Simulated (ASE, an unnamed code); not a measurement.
# Relaxing Ge(110) slab, H on the bottom face, stepped (75 atoms), part 2 of 2

Wanted: the relaxed structure of Ge(110) slab, H on the bottom face, stepped (75 atoms) and its electronic structure.

unnamed code; Kohn-Sham DFT, PBE, PAW (set soft_2), plane waves.

The cell: 45 Ge and 30 H. The main run has no spin polarisation. The Brillouin zone is sampled at Γ only, in a cell whose shortest periodic width is 17 Å.

So far. Step 3 (Relaxation): The relaxation changed the energy by -107 meV/atom, and atoms moved by 0.41 Å r.m.s., 1.2 Å at most.

## Step 4: Structure statistics after relaxation

Bonds before and after, by the cutoffs listed below:

| pair | bonds before | bonds after | mean before (Å) | mean after (Å) | spread before (Å) | spread after (Å) |
| --- | --- | --- | --- | --- | --- | --- |
| Ge-Ge | 57 | 63 | 2.452 | 2.555 | 0.030 | 0.138 |
| Ge-H | 30 | 30 | 1.529 | 1.529 | 0.025 | 0.025 |

Normalised to the volume that the atoms fill. g(r), total and by pair (bins of 0.1 Å):

```csv
r (Å),total,Ge-Ge,Ge-H,H-H
1.35,0.00,0.00,0.00,0.00
1.45,0.99,0.00,2.06,0.00
1.55,5.91,0.00,12.30,0.00
1.65,0.00,0.00,0.00,0.00
1.75,0.00,0.00,0.00,0.00
1.85,0.00,0.00,0.00,0.00
1.95,0.00,0.00,0.00,0.00
2.05,0.00,0.00,0.00,0.00
2.15,0.00,0.00,0.00,0.00
2.25,0.00,0.00,0.00,0.00
2.35,0.10,0.27,0.00,0.00
2.45,2.42,6.72,0.00,0.00
2.55,1.42,3.96,0.00,0.00
2.65,0.60,1.67,0.00,0.00
2.75,0.29,0.81,0.00,0.00
2.85,0.26,0.73,0.00,0.00
2.95,0.19,0.35,0.13,0.00
3.05,0.47,0.00,0.97,0.00
3.15,1.29,0.00,0.57,6.36
3.25,2.79,0.84,3.98,3.56
3.35,1.26,0.00,2.63,0.00
3.45,0.00,0.00,0.00,0.00
3.55,0.47,0.35,0.71,0.00
3.65,0.20,0.34,0.09,0.25
3.75,1.11,0.10,0.00,6.69
3.85,0.36,0.61,0.23,0.23
3.95,1.64,2.75,0.22,3.40
4.05,2.40,3.02,1.76,2.91
4.15,1.36,0.26,2.63,0.00
4.25,1.33,0.00,2.77,0.00
4.35,0.86,0.95,1.08,0.00
4.45,0.22,0.38,0.17,0.00
4.55,0.08,0.22,0.00,0.00
4.65,0.60,1.24,0.31,0.00
4.75,0.72,1.67,0.25,0.00
4.85,0.07,0.00,0.14,0.00
4.95,0.88,0.73,1.28,0.00
5.05,0.21,0.59,0.00,0.00
5.15,0.12,0.28,0.04,0.00
5.25,0.21,0.00,0.45,0.00
5.35,0.51,0.00,1.06,0.00
5.45,0.24,0.50,0.11,0.00
5.55,0.12,0.10,0.18,0.00
5.65,1.30,1.97,0.21,3.05
```

Bonds by pair of elements; cutoffs follow the first minimum of g(r), held within bounds set by covalent radii, and pairs that aren't listed don't count as bonded:

```
pair A-B  cutoff (Å)  bonds  mean length (Å)  spread (Å)  shortest (Å)  B about A  A about B
   Ge-Ge        3.08     63             2.56       0.138          2.39        2.8        2.8
    Ge-H        1.94     30             1.53       0.025          1.47      0.667          1
```

How many atoms have how many bonded neighbours:

```csv
element,mean,1,3,4
Ge,3.47,0,24,21
H,1,30,0,0
```

Bond angles, per cent of each kind in bins of 5°:

```csv
angle (°),Ge-Ge-Ge,Ge-Ge-H
75–80,5.1,0.0
80–85,0.0,0.0
85–90,5.1,12.3
90–95,3.4,9.9
95–100,6.8,0.0
100–105,6.8,0.0
105–110,23.1,49.4
110–115,22.2,24.7
115–120,6.8,3.7
120–125,5.1,0.0
125–130,0.0,0.0
130–135,4.3,0.0
135–140,3.4,0.0
140–145,3.4,0.0
145–150,4.3,0.0
```

Bond angles (no mean is given where the spread exceeds 20°):

```csv
angle,count,mean (°),spread (°)
Ge-Ge-Ge,117,111,16.3
Ge-Ge-H,81,106,8.3
```

Bond length by coordination (bonds to H left out):

```csv
element,coordination,atoms,mean bond length (Å)
Ge,3,24,2.59
Ge,4,21,2.52
```

For some of the pairs, g(r) has its first main peak near 2.48 Å (Ge-Ge) and 1.53 Å (Ge-H). By these cutoffs 53 % of Ge atoms have 3 and all H atoms have 1 bonded neighbour. The Ge-Ge-Ge angle averages 111° with a spread of 16°.

## Step 5: Single point at the relaxed geometry

The electronic structure is read at the final geometry, in a run of its own.

input.yaml

```yaml
crystal:
  lattice:
    - [20.00405, 0.0, 0.0]
    - [0.0, 16.974, 0.0]
    - [0.0, 0.0, 13.24964]
  atoms:
    - { symbol: Ge, position: [0.8989, 0.16697, 0.46977] }
    - { symbol: Ge, position: [0.99955, 0.08401, 0.4728] }
    - { symbol: Ge, position: [0.95943, 0.95867, 0.58067] }
    - { symbol: Ge, position: [0.10122, 0.16791, 0.47371] }
    [... 65 atom lines left out ...]
    - { symbol: H, position: [0.70063, 0.55113, 0.37741] }
    - { symbol: H, position: [0.79924, 0.36719, 0.37503] }
    - { symbol: H, position: [0.50092, 0.88683, 0.37581] }
    - { symbol: H, position: [0.59898, 0.69941, 0.37751] }
    - { symbol: H, position: [0.70002, 0.88689, 0.37672] }
    - { symbol: H, position: [0.79885, 0.69953, 0.37418] }
kpoints:
  mp_grid: { grid: [1, 1, 1] }
hamiltonian:
  xc: pbe
scf:
  occupations: { method: fermi_dirac, width: 0.025 }
output:
  forces: true
  populations: true
  dos:
    method: { smearing: { sigma: 0.1 } }
    de: 0.1
    projected:
      site_lists:
        Ge: [Ge]
        H: [H]
        slab: [0, 1, 2, 3, 4, 5, 6, 7, 8, 9, 10, 11, 12, 13, 14, 15, 16, 17, 18, 19, 20, 21, 22, 23, 24, 25, 26, 27, 28, 29, 30, 31, 32, 33, 34, 35, 36, 37, 38, 39, 40, 41, 42, 43, 44]
        hydrogen: [45, 46, 47, 48, 49, 50, 51, 52, 53, 54, 55, 56, 57, 58, 59, 60, 61, 62, 63, 64, 65, 66, 67, 68, 69, 70, 71, 72, 73, 74]
  eigenvalues: true
  write_density: true
  write_potential: true
  volumetric_format: npy
```

The run is started by

```console
$ dft run input.yaml --threads 8 --pin off --max-ram 15872MiB --backend cpu --events-out ev --progress --plain --runs-dir out
```

Numbers of over 12 decimals in the logs are rounded to 6 here.

Log:

```text
[...]
Crystal: 75 atoms, lattice volume = 4498.899 Å³
Basis set: ecut = 420 eV, 87935 PW (Γ), exchange–correlation on 270×240×180 points (8 copies of the dense FFT grid, shifted against one another)
Bands: 405, of which v1, the nominal top of the filled ones, is band 330 counted from 1 (329 counted from 0)
Symmetry: 1 space group operations
[...]
k-points: 1
[...]
SCF iter   1: F=—  HF=-193710.387066 eV  |F-HF|=—  |Δ(HF+E_count)|=         —  Δρ=3.07e-3  dr2=2.01e0  ethr=1.77e-3  ⟨swp⟩=6.0  Hψ=1482  notcnv=0  defer=30
[...]
SCF iter  10: F=-193710.262615 eV  HF=-193710.262615 eV  |F-HF|=3.87e-9  |Δ(HF+E_count)|=   2.37e-7  Δρ=7.73e-7  dr2=6.75e-8  ethr=1.52e-11  ⟨swp⟩=18.0  Hψ=3122  notcnv=0
SCF 1 converged in 10 iterations: F = -193710.262615 eV  dr2 = 6.75e-8
[...]
WARN: The output density's exchange-correlation potential varies sharply where the density is thin. Do not read a vacuum level from v_tot or v_xc, or from such a field of the output density. On a cell that repeats whose density bears no net charge and no dipole along the vacuum's axis use v_es (v_loc + v_h of the components); [...]
SCF converged after 10 iterations
Free energy (F): -193710.262615 eV
[...]
Internal energy: -193710.202573 eV  (E = F + TS)
E sigma→0 (E₀):  -193710.232594 eV
Entropy (-TS):   -0.060042 eV (-0.801 meV/atom)
Fermi energy:    -1.807486 eV
[...]
--- Forces (eV/Å), atoms counted from 1 ---
  atom   1  Ge     1.02042555     0.34117892     0.97757030
  atom   2  Ge    -0.00580972    -0.68816780     0.38969511
  atom   3  Ge    -0.01362286    -0.01048881    -0.01733046
  atom   4  Ge    -0.15740987     0.25943800    -0.02001178
  atom   5  Ge    -0.09730035    -0.02563174     0.64701298
  atom   6  Ge    -0.01246024     0.02060740     0.03109890
  atom   7  Ge    -0.00599551     0.00190688     0.01408750
  atom   8  Ge     0.91624159     0.59412953     0.68248468
  atom   9  Ge    -0.47397730    -0.99591311     0.31450587
  atom  10  Ge    -0.01005575     0.00796149    -0.01326558
  atom  11  Ge    -0.08721067     0.19395287     0.59643157
  atom  12  Ge     0.38069294    -1.11571964     0.14391263
  atom  13  Ge     0.02401922     0.01925266    -0.01403223
  atom  14  Ge    -0.01616567     0.01138597    -0.00087372
[...]
atom  74  H     -0.01392961     0.15013097    -0.46757765
  atom  75  H      0.12248508    -0.25689260    -0.41050562
  max |Σ_I F_I| component: 1.53e-4 eV/Å
--- Band table (eV) ---
[...]
--- Löwdin populations: 75 sites ---
  site symbol       q [e]
     0     Ge     13.9193
     1     Ge     13.9484
     2     Ge     13.9443
[...]
74      H      1.0196
  spilling = 0.003450 (of n_electrons = 660.000000)
```

The job ended after 41 s (8 threads of Arm Neoverse V1, shared host; peak memory 5 GiB; 5.3 min of CPU time).

The program notes that the exchange-correlation potential is rough where the density is thin.

Numbers from this run:

* free energy: -193710.2626 eV
* free energy per atom: -2582.8035 eV/atom
* SCF cycles: 10
* r.m.s. force component: 0.5058 eV/Å
* longest force: 1.896 eV/Å
* Fermi energy: -1.807 eV
* levels partly filled by over 2 per cent: 5
* spilling of the projection: 0.00345

Neighbours are counted within 3.08 Å (Ge-Ge), 1.94 Å (Ge-H), the cutoffs taken from the relaxation.

Length of the force by element and coordination:

```
element  coordination  atoms  mean length of the force (eV/Å)  spread   least  most
     Ge           all     45                            0.692   0.588  0.0144  1.90
     Ge             3     24                            0.435   0.583  0.0144  1.78
     Ge             4     21                            0.986   0.435   0.304  1.90
      H           all     30                            0.729   0.389   0.113  1.82
```

Löwdin charges by element and coordination (they lack the spilled electrons, 0.030 e an atom on average):

```csv
element,coordination,atoms,mean charge (e),spread,least,most
Ge,all,45,0.0669,0.0275,-0.0231,0.100
Ge,3,24,0.0636,0.0343,-0.0231,0.100
Ge,4,21,0.0708,0.0158,0.0448,0.0965
H,all,30,-0.0245,0.0067,-0.0363,-0.0128
```

By region:

```
  region  atoms  mean length of the force (eV/Å)
    slab     45                            0.692
hydrogen     30                            0.728
```

States in the cell by windows of 1 eV, zero at the Fermi level; the larger projections on atomic orbitals stand beside the total:

| from (eV) | to (eV) | total | slab | Ge p | Ge s | H s | hydrogen |
| --- | --- | --- | --- | --- | --- | --- | --- |
| -14 | -12 | 0.0 | 0.0 | 0.0 | 0.0 | 0.0 | 0.0 |
| -12 | -11 | 0.1 | 0.1 | 0.0 | 0.1 | 0.0 | 0.0 |
| -11 | -10 | 17.2 | 15.2 | 2.1 | 13.2 | 1.8 | 1.8 |
| -10 | -9 | 16.9 | 15.2 | 3.3 | 11.8 | 1.6 | 1.6 |
| -9 | -8 | 14.3 | 12.7 | 3.0 | 9.7 | 1.6 | 1.6 |
| -8 | -7 | 12.7 | 10.4 | 2.9 | 7.6 | 2.1 | 2.1 |
| -7 | -6 | 18.8 | 14.7 | 4.7 | 10.0 | 3.8 | 3.8 |
| -6 | -5 | 8.1 | 7.4 | 2.2 | 5.2 | 0.7 | 0.7 |
| -5 | -4 | 1.9 | 1.6 | 0.4 | 1.2 | 0.3 | 0.3 |
| -4 | -3 | 41.7 | 28.4 | 27.0 | 1.4 | 12.5 | 12.5 |
| -3 | -2 | 12.6 | 11.5 | 10.7 | 0.8 | 1.0 | 1.0 |
| -2 | -1 | 29.2 | 26.4 | 25.1 | 1.2 | 2.6 | 2.6 |
| -1 | 0 | 37.1 | 34.1 | 31.1 | 3.0 | 2.6 | 2.6 |
| 0 | 1 | 12.7 | 11.4 | 9.7 | 1.6 | 1.2 | 1.2 |
| 1 | 2 | 25.2 | 23.4 | 20.4 | 3.0 | 1.1 | 1.1 |
| 2 | 3 | 15.9 | 14.3 | 10.9 | 3.4 | 0.8 | 0.8 |
| 3 | 4 | 33.5 | 25.5 | 20.6 | 4.9 | 2.9 | 2.9 |

Between -25 and -14 eV lie 450 more states.

The levels nearest the highest filled one (over half full), pooled over k-points and spins:

| level less the highest filled one (eV) | occupation |
| --- | --- |
| -0.196 | 2 |
| -0.153 | 2 |
| -0.143 | 2.00 |
| -0.127 | 2.00 |
| -0.0185 | 1.90 |
| 0 | 1.79 |
| 0.123 | 0.121 |
| 0.126 | 0.106 |
| 0.146 | 0.05 |
| 0.170 | 0.02 |
| 0.186 | 0.01 |
| 0.207 | 0.004 |

Planar average of the electrostatic potential energy along the normal, with the Fermi level as zero, after a running mean with a triangular window 4 Å wide at its base:

```
height (Å)  potential energy (eV)
       0.0                   4.86
       0.4                   4.87
       0.7                   4.87
       1.2                   4.88
       1.5                   4.89
       1.9                   4.89
       2.2                   4.89
       2.6                   4.86
       2.9                   4.80
       3.4                   4.57
       3.7                   4.29
       4.1                   3.56
       4.6                   2.35
       4.9                   1.35
       5.3                  -0.21
       5.6                  -1.19
       6.0                  -2.33
       6.3                  -2.70
       6.8                  -2.59
       7.1                  -2.16
       7.5                  -1.20
       7.8                  -0.42
       8.2                   0.83
       8.5                   1.62
       9.0                   2.64
       9.4                   3.46
       9.7                   3.90
      10.2                   4.37
      10.5                   4.57
      10.9                   4.72
      11.2                   4.78
      11.6                   4.81
      11.9                   4.83
      12.4                   4.84
      12.7                   4.85
      13.1                   4.85
```

Electrostatic potential energy in the cb plane at fractional x = 0.199, with atoms of Ge and H within 0.2 Å of it. With pseudopotentials it is smooth inside the atoms' cores, unlike the true potential.

Values in eV, 13 rows by 16 columns, each cell a mean:
```
  3   3   3   3   3   3   2   2   2  -5 -13  -3   2   3   3   3
  3   3   3   3   3   3   2   2   2   2   2   3   3   3   3   3
  3   3   3   3   3   2  -4 -17 -10   1   2   3   3   3   3   3
  3   3   3   3   3  -3 -17 -27 -17 -11 -21  -7   2   3   3   3
  3   3   3   3   3   1  -1   1   1 -13 -25  -9   2   3   3   3
  3   3   3   3   3   3   3   2   2   2   1   2   3   3   3   3
  3   3   3   3   3   3   0  -6  -2   2   3   3   3   3   3   3
  3   3   3   3   3   1 -13 -33 -22  -4 -10  -1   3   3   3   3
  3   3   3   3   3  -3 -10  -5  -3 -18 -33 -14   2   3   3   3
  3   3   3   3   3   3   3   3   2   0  -2   1   3   3   3   3
  3   3   3   3   3   3   2   1   1   2   3   3   3   3   3   3
  3   3   3   3   3   2  -9 -28 -18  -1  -1   2   3   3   3   3
  3   3   3   3   3  -4 -15 -16 -10 -17 -31 -13   2   3   3   3
```
Columns run along c (13.2 Å; values clipped at the 3rd and 97th percentile), rows up along b (17.0 Å). Atoms in or near the plane, at fractional coordinates: Ge at (0.47, 0.08), Ge at (0.65, 0.02), Ge at (0.47, 0.42), Ge at (0.65, 0.35), Ge at (0.47, 0.75), Ge at (0.64, 0.68), H at (0.38, 0.03), H at (0.38, 0.36), H at (0.38, 0.70).

Valence density in the cb plane at fractional x = 0.199, with atoms of Ge and H within 0.2 Å of it. It is the smooth field of the valence electrons, not physical close to the nuclei.

Ten steps, logarithmic in the rise over the least value, from '0' (0 e/Å³) to '9' (27 e/Å³), each cell a mean:
```
0000000000000000000001234210000000000
0000000000000000000000000000000000000
0000000000000000000000000000000000000
0000000000000000000000000000000000000
0000000000000001122100000000000000000
0000000000000012698411000000000000000
0000000000000233576321245310000000000
0000000000000232111112599621000000000
0000000000000000000001244210000000000
0000000000000000000000000000000000000
0000000000000000000000000000000000000
0000000000000000000000000000000000000
0000000000000001122100000000000000000
0000000000000012698411000000000000000
0000000000000223577321245310000000000
0000000000000232111112499621000000000
0000000000000000000001244210000000000
0000000000000000000000000000000000000
0000000000000000000000000000000000000
0000000000000000000000000000000000000
0000000000000001122100000000000000000
0000000000000012698411000000000000000
0000000000000233576322245310000000000
0000000000000232111112599621000000000
```
Columns run along c (13.2 Å), rows up along b (17.0 Å). Atoms in or near the plane, at fractional coordinates: Ge at (0.47, 0.08), Ge at (0.65, 0.02), Ge at (0.47, 0.42), Ge at (0.65, 0.35), Ge at (0.47, 0.75), Ge at (0.64, 0.68), H at (0.38, 0.03), H at (0.38, 0.36), H at (0.38, 0.70).

Mean Löwdin charges: Ge +0.07, H -0.02 e (they miss 0.34 % of the electrons, so they add up to more than the cell's charge). Charges this small depend on the projection, at times even in sign. Within 0.4 eV of the Fermi level the largest share is Ge p (80 % of the projected weight). The potential slopes across the vacuum by 0.019 eV/Å: the slab bears a dipole, and with periodic images along the normal there is no flat vacuum level to read.

Local excerpt of 9 atoms (numbers count through the whole input) about Ge30, whose charge lies farthest from its element's mean; x, y, z are measured from there.

```
atom      x      y      z  distance (Å)  bonds  Löwdin charge (e)     Fx     Fy  Fz (eV/Å)
Ge30   0.00   0.00   0.00          0.00      3              -0.02   0.00   0.03       0.02
Ge29   0.02   1.18  -2.28          2.56      4               0.09  -0.04  -0.14       0.63
Ge27   2.27  -1.16  -0.76          2.66      3               0.09   0.00   0.02       0.01
Ge18  -2.32  -1.12  -0.74          2.68      3               0.08   0.01   0.01       0.01
 H63   0.03   0.29  -3.53          3.54      1              -0.03   0.00  -0.12      -0.24
Ge28  -2.01   2.55  -2.28          3.96      4               0.07   0.46   0.41       0.43
Ge36   2.00   2.60  -2.29          4.00      4               0.07   0.19   0.13       0.23
Ge15  -2.00  -3.07  -2.30          4.33      4               0.07   0.33  -0.27       1.03
Ge24   2.02  -3.11  -2.32          4.37      4               0.07  -0.14   0.22       0.47
```

The column of bonds counts only the pairs Ge-Ge within 3.08 Å, Ge-H within 1.94 Å; other neighbours, such as metal atoms beside each other in a compound, aren't counted, and periodic images can show an atom twice.

## Step 6: Summary of results

| Item | Value |
| --- | --- |
| energy change in the relaxation | -107.2 meV/atom |
| r.m.s. displacement | 0.405 Å |
| largest displacement | 1.236 Å |
| free energy per atom | -2582.8035 eV/atom |
| r.m.s. force component | 0.5058 eV/Å |
| wall time of the 3 DFT runs | 5.4 min |

Relaxation lowers the energy by 107 meV/atom and moves atoms by 0.41 Å r.m.s.; the r.m.s. force component goes from 0.48 to 0.51 eV/Å, held atoms included. By the final cutoffs 0 of 87 bonded pairs parted and 6 joined. First to last step the energy falls by 8.037 eV; the largest move, 1.24 Å, is that of Ge3, with 1 other atom within 2 % of it. The Ge-Ge bonds change most in mean length: from 2.452 Å (spread 0.030) to 2.555 Å (spread 0.138), and their number from 57 to 63. Counting bonds as in the table, 53 % of Ge atoms have 3 and all H atoms have 1 bonded neighbour. Counting bands leaves a spacing of only 0.12 eV (at Γ alone), which the smearing bridges: 5 levels are partly filled by over 2 %, so a gap, if any, is small at this level.

Caveats: The slab bears a dipole and has periodic images along its normal, so a spurious field crosses the vacuum. 60 atoms were held in place, and force statistics include the forces on them.

[Logs are printed without paths, hosts, clocks, repeated set-up lines and the standing remarks that a program may print on its own settings, such as how far it seeks lower states.]

[Hosts, paths, dates, database ids (printed as entryN), source tags and the programs' standing remarks are cut or masked in the printed files.]
